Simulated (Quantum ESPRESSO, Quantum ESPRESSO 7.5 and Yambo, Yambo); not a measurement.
## A GW chain in Yambo: Ti2CO2 (MXene monolayer)

Wanted: ground state, empty states, screening and self-energy for Ti2CO2 (MXene monolayer).

Program: Quantum ESPRESSO 7.5 and Yambo 5.3.0. Level of theory: PBE and many-body steps on it, plane waves. Results are calculated unless marked as measured.

### 1. Set-up

The cell holds 5 atoms: 1 C, 2 Ti and 2 O. Cell: a = 3.029 Å, b = 3.029 Å, c = 18.000 Å, α = 90.0°, β = 90.0°, γ = 120.0°. Vacuum lies along c.

Coordinates:

```cif
data_structure
_symmetry_space_group_name_H-M 'P 1'
_symmetry_Int_Tables_number 1
_cell_length_a 3.0291
_cell_length_b 3.0291
_cell_length_c 18.0000
_cell_angle_alpha 90.000
_cell_angle_beta 90.000
_cell_angle_gamma 120.000
_cell_volume 143.03
loop_
_atom_site_label
_atom_site_type_symbol
_atom_site_fract_x
_atom_site_fract_y
_atom_site_fract_z
_atom_site_occupancy
C1 C 0.00000 0.00000 0.50000 1
Ti2 Ti 0.33333 0.66667 0.57260 1
Ti3 Ti 0.66667 0.33333 0.42740 1
O4 O 0.66667 0.33333 0.62280 1
O5 O 0.33333 0.66667 0.37720 1
```

The structure was relaxed with PBE. The runs that relaxed it are not among those shown.

### 2. Ground state

This step: Quantum ESPRESSO 7.5; DFT, PBE, plane waves, norm-conserving pseudopotentials.

The ground-state density comes first.

pw.in

```
&control
  calculation = 'scf'
  prefix = 'x'
  outdir = 'o'
  pseudo_dir = 'pseudo'
/
&system
  ibrav = 0
  nat = 5
  ntyp = 3
  ecutwfc = 76.0
  nbnd = 26
  force_symmorphic = .true.
/
&electrons
  conv_thr = 1e-10
  electron_maxstep = 80
  mixing_beta = 0.5
/
ATOMIC_SPECIES
  C 12.011 C.upf
  Ti 47.867 Ti.upf
  O 15.999 O.upf
CELL_PARAMETERS angstrom
  3.0291313401 -0.0000000000 0.0000000000
  -1.5145656700 2.6233046919 0.0000000000
  0.0000000000 0.0000000000 18.0000000000
ATOMIC_POSITIONS crystal
  C 0.0000000000 0.0000000000 0.5000000000
  Ti 0.3333333333 0.6666666667 0.5725987754
  Ti 0.6666666667 0.3333333333 0.4274012246
  O 0.6666666667 0.3333333333 0.6228030389
  O 0.3333333333 0.6666666667 0.3771969611
K_POINTS automatic
  12 12 1 0 0 0
```

Command:

```sh
$ OMP_NUM_THREADS=1 mpirun -n 4 pw.x -nk 4 -in pw.in > pw.out
```

What it wrote:

```text
Program PWSCF v.7.5 starts

     This program is part of the open-source Quantum ESPRESSO suite
     for quantum simulation of materials; please cite
         "P. Giannozzi et al., J. Phys.:Condens. Matter 21 395502 (2009);
         "P. Giannozzi et al., J. Phys.:Condens. Matter 29 465901 (2017);
         "P. Giannozzi et al., J. Chem. Phys. 152 154105 (2020);
     in publications or presentations arising from this work. More details at
     Message from routine setup:
     using ibrav=0 with symmetry is DISCOURAGED, use correct ibrav instead

     G-vector sticks info

     bravais-lattice index     =            0
     lattice parameter (alat)  =       5.7242  a.u.
     unit-cell volume          =     965.2414 (a.u.)^3
     number of atoms/cell      =            5
     number of atomic types    =            3
     number of electrons       =        40.00
     number of Kohn-Sham states=           26
     kinetic-energy cutoff     =      76.0000  Ry
     charge density cutoff     =     304.0000  Ry
     scf convergence threshold =      1.0E-10
     mixing beta               =       0.5000
     number of iterations used =            8  plain     mixing
     Exchange-correlation= PBE
                           (   1   4   3   4   0   0   0)

     celldm(1)=   5.724229  celldm(2)=   0.000000  celldm(3)=   0.000000
     celldm(4)=   0.000000  celldm(5)=   0.000000  celldm(6)=   0.000000

     crystal axes: (cart. coord. in units of alat)
               a(1) = (   1.000000  -0.000000   0.000000 )
               a(2) = (  -0.500000   0.866025   0.000000 )
               a(3) = (   0.000000   0.000000   5.942298 )

     reciprocal axes: (cart. coord. in units 2 pi/alat)
               b(1) = (  1.000000  0.577350 -0.000000 )
               b(2) = (  0.000000  1.154701 -0.000000 )
               b(3) = ( -0.000000 -0.000000  0.168285 )
     Pseudo is Norm-conserving + core correction, Zval =  4.0
     Generated using ONCVPSP code by D. R. Hamann
     Using radial grid of 1248 points,  4 beta functions with:
     Pseudo is Norm-conserving + core correction, Zval = 12.0
     Generated using ONCVPSP code by D. R. Hamann
     Using radial grid of 1586 points,  6 beta functions with:
     Pseudo is Norm-conserving + core correction, Zval =  6.0
     Generated using ONCVPSP code by D. R. Hamann
     Using radial grid of  936 points,  5 beta functions with:
     C                 4.00    12.01100     C ( 1.00)
     Ti               12.00    47.86700     Ti( 1.00)
     O                 6.00    15.99900     O ( 1.00)

     12 Sym. Ops., with inversion, found

   Cartesian axes

     site n.     atom                  positions (alat units)
         1        C      tau(   1) = (   0.0000000   0.0000000   2.9711488  )
         2        Ti     tau(   2) = (  -0.0000000   0.5773503   3.4025523  )
         3        Ti     tau(   3) = (   0.5000000   0.2886751   2.5397453  )
         4        O      tau(   4) = (   0.5000000   0.2886751   3.7008810  )
         5        O      tau(   5) = (  -0.0000000   0.5773503   2.2414166  )

     number of k points=    19
                       cart. coord. in units 2pi/alat
        k(    1) = (   0.0000000   0.0000000   0.0000000), wk =   0.0138889
        k(    2) = (   0.0000000   0.0962250   0.0000000), wk =   0.0833333
        k(    3) = (   0.0000000   0.1924501   0.0000000), wk =   0.0833333
        k(    4) = (   0.0000000   0.2886751   0.0000000), wk =   0.0833333
        k(    5) = (   0.0000000   0.3849002   0.0000000), wk =   0.0833333
        k(    6) = (   0.0000000   0.4811252   0.0000000), wk =   0.0833333
        k(    7) = (   0.0000000  -0.5773503   0.0000000), wk =   0.0416667
        k(    8) = (   0.0833333   0.1443376   0.0000000), wk =   0.0833333
        k(    9) = (   0.0833333   0.2405626   0.0000000), wk =   0.1666667
        k(   10) = (   0.0833333   0.3367877   0.0000000), wk =   0.1666667
     [... 7 further rows ...]
        k(   18) = (   0.2500000   0.5292377   0.0000000), wk =   0.1666667
        k(   19) = (   0.3333333   0.5773503   0.0000000), wk =   0.0277778

     Dense  grid:    86337 G-vectors     FFT dimensions: (  32,  32, 192)

     Initial potential from superposition of free atoms

     starting charge      39.9968, renormalised to      40.0000
     Starting wfcs are   32 randomized atomic wfcs

     per-process dynamical memory:    77.1 Mb

     Self-consistent Calculation

     iteration #  1     ecut=    76.00 Ry     beta= 0.50

     total energy              =    -315.10534272 Ry
     estimated scf accuracy    <       2.28581606 Ry

     iteration #  2     ecut=    76.00 Ry     beta= 0.50

     total energy              =    -315.01213040 Ry
     estimated scf accuracy    <       5.51782656 Ry

     iteration #  3     ecut=    76.00 Ry     beta= 0.50

     total energy              =    -315.99790186 Ry
     estimated scf accuracy    <       0.26768332 Ry

     iteration #  4     ecut=    76.00 Ry     beta= 0.50

     total energy              =    -316.05259564 Ry
     estimated scf accuracy    <       0.14898031 Ry

     iteration #  5     ecut=    76.00 Ry     beta= 0.50

     total energy              =    -316.03304732 Ry
     estimated scf accuracy    <       0.05432007 Ry

     iteration #  6     ecut=    76.00 Ry     beta= 0.50

     total energy              =    -316.05661722 Ry
     estimated scf accuracy    <       0.03790251 Ry

     iteration #  7     ecut=    76.00 Ry     beta= 0.50

     total energy              =    -316.05279971 Ry
     estimated scf accuracy    <       0.02218493 Ry

     iteration #  8     ecut=    76.00 Ry     beta= 0.50

     total energy              =    -316.05329062 Ry
     estimated scf accuracy    <       0.00490185 Ry

     iteration #  9     ecut=    76.00 Ry     beta= 0.50

     total energy              =    -316.05397681 Ry
     estimated scf accuracy    <       0.00029648 Ry

     iteration # 10     ecut=    76.00 Ry     beta= 0.50

     total energy              =    -316.05412850 Ry
     estimated scf accuracy    <       0.00004555 Ry

[...]
total energy              =    -316.05412990 Ry
[...]
iteration # 16     ecut=    76.00 Ry     beta= 0.50

     total energy              =    -316.05412990 Ry
     estimated scf accuracy    <          5.2E-09 Ry

     iteration # 17     ecut=    76.00 Ry     beta= 0.50

     total energy              =    -316.05412990 Ry
     estimated scf accuracy    <          3.3E-10 Ry

     iteration # 18     ecut=    76.00 Ry     beta= 0.50

     total energy              =    -316.05412990 Ry
     estimated scf accuracy    <          5.0E-10 Ry

     iteration # 19     ecut=    76.00 Ry     beta= 0.50

     total energy              =    -316.05412990 Ry
     estimated scf accuracy    <          1.2E-10 Ry

     iteration # 20     ecut=    76.00 Ry     beta= 0.50

     End of self-consistent calculation

          k = 0.0000 0.0000 0.0000 ( 10733 PWs)   bands (ev):

   -56.9179 -56.8922 -33.2851 -33.0936 -32.9775 -32.9775 -32.9619 -32.9619
   -18.0579 -17.9765 -10.2613  -5.0778  -4.2624  -4.2624  -3.9146  -3.9146
    -3.6885  -0.3365   0.7887   0.7887   1.4387   1.4387   2.2502   2.2502
     2.3199   3.6850

          k = 0.0000 0.0962 0.0000 ( 10711 PWs)   bands (ev):

   -56.9136 -56.8887 -33.2756 -33.0985 -33.0034 -32.9943 -32.9856 -32.9671
   -18.0157 -17.9430 -10.2261  -5.0020  -4.3520  -4.2071  -4.0604  -3.8801
    -3.5187  -0.2227   0.0476   0.3226   1.6337   1.8937   2.1580   2.2867
     2.6687   3.6281

          k = 0.0000 0.1925 0.0000 ( 10750 PWs)   bands (ev):

   -56.9017 -56.8790 -33.2491 -33.1422 -33.0864 -33.0388 -33.0067 -32.9820
   -17.9063 -17.8550 -10.1077  -4.8615  -4.4356  -4.2842  -4.0627  -3.7935
    -3.2198  -1.1071  -0.2421  -0.1992   1.4890   2.1346   2.4226   2.7087
     3.0450   3.5285

          k = 0.0000 0.2887 0.0000 ( 10780 PWs)   bands (ev):

     [... further k-points ...]

     highest occupied, lowest unoccupied level (ev):     0.7887    1.1335

!    total energy              =    -316.05412990 Ry
     estimated scf accuracy    <          4.3E-12 Ry

     The total energy is the sum of the following terms:
     one-electron contribution =   -1972.69235017 Ry
     hartree contribution      =     989.13341650 Ry
     xc contribution           =     -55.86540134 Ry
     ewald contribution        =     723.37020510 Ry

     convergence has been achieved in  20 iterations

     XML data file, charge density, pseudopotentials, collected wavefunctions

=------------------------------------------------------------------------------=
   JOB DONE.
=------------------------------------------------------------------------------=
```

It took 41 s on 4 MPI ranks of Arm Neoverse V1, shared host; peak memory 0.53 GiB; 2.7 min of CPU time.

Numbers from this step:

```
total energy               : -4300.1355 eV
gap                        : 0.3448 eV
k of the valence top       : 0, 0, 0
k of the conduction bottom : 0, -0.5, 0
least direct gap           : 0.6500 eV
```

The gap is indirect, with the least direct gap 0.31 eV higher.

### 3. Bands along the symmetry lines

Levels along a band path, at the cheap level, show where the edges lie and whether the meshes to come will hold them.

pw.in: that of step 2 with these lines changed.

```diff
@@ -1,3 +1,3 @@
 &control
-  calculation = 'scf'
+  calculation = 'bands'
   prefix = 'x'
@@ -15,5 +15,6 @@
 &electrons
-  conv_thr = 1e-10
+  conv_thr = 1e-9
   electron_maxstep = 80
-  mixing_beta = 0.5
+  diago_full_acc = .true.
+  diago_thr_init = 5e-6
 /
@@ -33,3 +34,28 @@
   O 0.3333333333 0.6666666667 0.3771969611
-K_POINTS automatic
-  12 12 1 0 0 0
+K_POINTS crystal
+  25
+  0.00000000 0.00000000 0.00000000 1
+  0.06250000 0.00000000 0.00000000 1
+  0.12500000 0.00000000 0.00000000 1
+  0.18750000 0.00000000 0.00000000 1
+  0.25000000 0.00000000 0.00000000 1
+  0.31250000 0.00000000 0.00000000 1
+  0.37500000 0.00000000 0.00000000 1
+  0.43750000 0.00000000 0.00000000 1
+  0.50000000 0.00000000 0.00000000 1
+  0.47916667 0.04166667 0.00000000 1
+  0.45833333 0.08333333 0.00000000 1
+  0.43750000 0.12500000 0.00000000 1
+  0.41666666 0.16666666 0.00000000 1
+  0.39583333 0.20833333 0.00000000 1
+  0.37500000 0.25000000 0.00000000 1
+  0.35416666 0.29166666 0.00000000 1
+  0.33333333 0.33333333 0.00000000 1
+  0.29166666 0.29166666 0.00000000 1
+  0.25000000 0.25000000 0.00000000 1
+  0.20833333 0.20833333 0.00000000 1
+  0.16666666 0.16666666 0.00000000 1
+  0.12500000 0.12500000 0.00000000 1
+  0.08333333 0.08333333 0.00000000 1
+  0.04166667 0.04166667 0.00000000 1
+  0.00000000 0.00000000 0.00000000 1
```

What it wrote:

```text
[banner, memory and clock lines left out]
Program PWSCF v.7.5 starts

     Atomic positions and unit cell read from directory:
     o/x.save/

     Message from routine setup:
     using ibrav=0 with symmetry is DISCOURAGED, use correct ibrav instead

     G-vector sticks info

     bravais-lattice index     =            0
     lattice parameter (alat)  =       5.7242  a.u.
     unit-cell volume          =     965.2414 (a.u.)^3
     number of atoms/cell      =            5
     number of atomic types    =            3
     number of electrons       =        40.00
     number of Kohn-Sham states=           26
     kinetic-energy cutoff     =      76.0000  Ry
     charge density cutoff     =     304.0000  Ry
     Exchange-correlation= PBE
                           (   1   4   3   4   0   0   0)

     celldm(1)=   5.724229  celldm(2)=   0.000000  celldm(3)=   0.000000
     celldm(4)=   0.000000  celldm(5)=   0.000000  celldm(6)=   0.000000

     crystal axes: (cart. coord. in units of alat)
               a(1) = (   1.000000  -0.000000   0.000000 )
               a(2) = (  -0.500000   0.866025   0.000000 )
               a(3) = (   0.000000   0.000000   5.942298 )

     reciprocal axes: (cart. coord. in units 2 pi/alat)
               b(1) = (  1.000000  0.577350 -0.000000 )
               b(2) = (  0.000000  1.154701 -0.000000 )
               b(3) = ( -0.000000 -0.000000  0.168285 )
     Pseudo is Norm-conserving + core correction, Zval =  4.0
     Generated using ONCVPSP code by D. R. Hamann
     Using radial grid of 1248 points,  4 beta functions with:
     Pseudo is Norm-conserving + core correction, Zval = 12.0
     Generated using ONCVPSP code by D. R. Hamann
     Using radial grid of 1586 points,  6 beta functions with:
     Pseudo is Norm-conserving + core correction, Zval =  6.0
     Generated using ONCVPSP code by D. R. Hamann
     Using radial grid of  936 points,  5 beta functions with:
     C                 4.00    12.01100     C ( 1.00)
     Ti               12.00    47.86700     Ti( 1.00)
     O                 6.00    15.99900     O ( 1.00)

     12 Sym. Ops., with inversion, found

   Cartesian axes

     site n.     atom                  positions (alat units)
         1        C      tau(   1) = (   0.0000000   0.0000000   2.9711488  )
         2        Ti     tau(   2) = (  -0.0000000   0.5773503   3.4025523  )
         3        Ti     tau(   3) = (   0.5000000   0.2886751   2.5397453  )
         4        O      tau(   4) = (   0.5000000   0.2886751   3.7008810  )
         5        O      tau(   5) = (  -0.0000000   0.5773503   2.2414166  )

     number of k points=    25
                       cart. coord. in units 2pi/alat
        k(    1) = (   0.0000000   0.0000000   0.0000000), wk =   0.0800000
        k(    2) = (   0.0625000   0.0360844   0.0000000), wk =   0.0800000
        k(    3) = (   0.1250000   0.0721688   0.0000000), wk =   0.0800000
[...]
[... 13 further rows ...]
        k(   24) = (   0.0416667   0.0721688   0.0000000), wk =   0.0800000
        k(   25) = (   0.0000000   0.0000000   0.0000000), wk =   0.0800000

     Dense  grid:    86337 G-vectors     FFT dimensions: (  32,  32, 192)

     The potential is recalculated from file :
     o/x.save/charge-density

     Starting wfcs are   32 randomized atomic wfcs

     Band Structure Calculation

     End of band structure calculation

          k = 0.0000 0.0000 0.0000 ( 10733 PWs)   bands (ev):

   -56.9179 -56.8922 -33.2851 -33.0936 -32.9775 -32.9775 -32.9619 -32.9619
   -18.0579 -17.9765 -10.2613  -5.0778  -4.2624  -4.2624  -3.9146  -3.9146
    -3.6885  -0.3365   0.7887   0.7887   1.4387   1.4387   2.2502   2.2502
     2.3199   3.6850

          k = 0.0625 0.0361 0.0000 ( 10707 PWs)   bands (ev):

[...]
2.5686   3.6512

          k = 0.1250 0.0722 0.0000 ( 10720 PWs)   bands (ev):

[...]
2.8667   3.5767

[...]
k = 0.0417 0.0722 0.0000 ( 10708 PWs)   bands (ev):

[...]
2.6148   3.6411

          k = 0.0000 0.0000 0.0000 ( 10733 PWs)   bands (ev):

[...]
-18.0579 -17.9765 -10.2613  -5.0778  -4.2623  -4.2623  -3.9146  -3.9146
    -3.6885  -0.3365   0.7887   0.7887   1.4387   1.4387   2.2502   2.2502
     2.3199   3.6850

     XML data file, pseudopotentials, collected wavefunctions
```

Elapsed: 8.9 s, on 4 MPI ranks; peak memory 0.4 GiB.

Numbers from this step:

```
gap                        : 0.3448 eV
k of the valence top       : 0, 0, 0
k of the conduction bottom : 0.5, 0, 0
least direct gap           : 0.6500 eV
```

The gap is 0.345 eV, as in the run before at this level.

The electronic bands at the labelled points (eV, zero at the top of the highest filled band):

| point | band 17 | band 18 | band 19 | band 20 | band 21 | band 22 | band 23 | band 24 |
| --- | --- | --- | --- | --- | --- | --- | --- | --- |
| Γ | -4.48 | -1.13 | 0.00 | 0.00 | 0.65 | 0.65 | 1.46 | 1.46 |
| halfway | -3.93 | -2.82 | -1.41 | -1.38 | 0.60 | 1.46 | 1.79 | 2.36 |
| M | -4.06 | -3.51 | -1.87 | -1.53 | 0.34 | 1.59 | 2.18 | 2.19 |
| halfway | -4.13 | -3.36 | -2.45 | -2.16 | 0.88 | 1.59 | 1.85 | 2.32 |
| K | -4.10 | -3.12 | -2.81 | -2.81 | 1.15 | 1.57 | 1.57 | 2.37 |
| halfway | -3.93 | -2.83 | -2.11 | -1.55 | 0.78 | 1.65 | 1.88 | 2.19 |
| Γ | -4.48 | -1.13 | 0.00 | 0.00 | 0.65 | 0.65 | 1.46 | 1.46 |

(Part 1 of 3 ends here.)

[Paths, hosts, dates, memory and timing lines, banners, echoed tables and standing remarks are left out of the program output.]

[Logs are printed without paths, hosts, clocks, repeated set-up lines and the standing remarks that a program may print on its own settings, such as how far it seeks lower states.]

[Runs of the session that timed out or met a known fault of the program may be left out.]

[Hosts, paths, dates, database ids (printed as entryN), source tags and the programs' standing remarks are cut or masked in the printed files.]
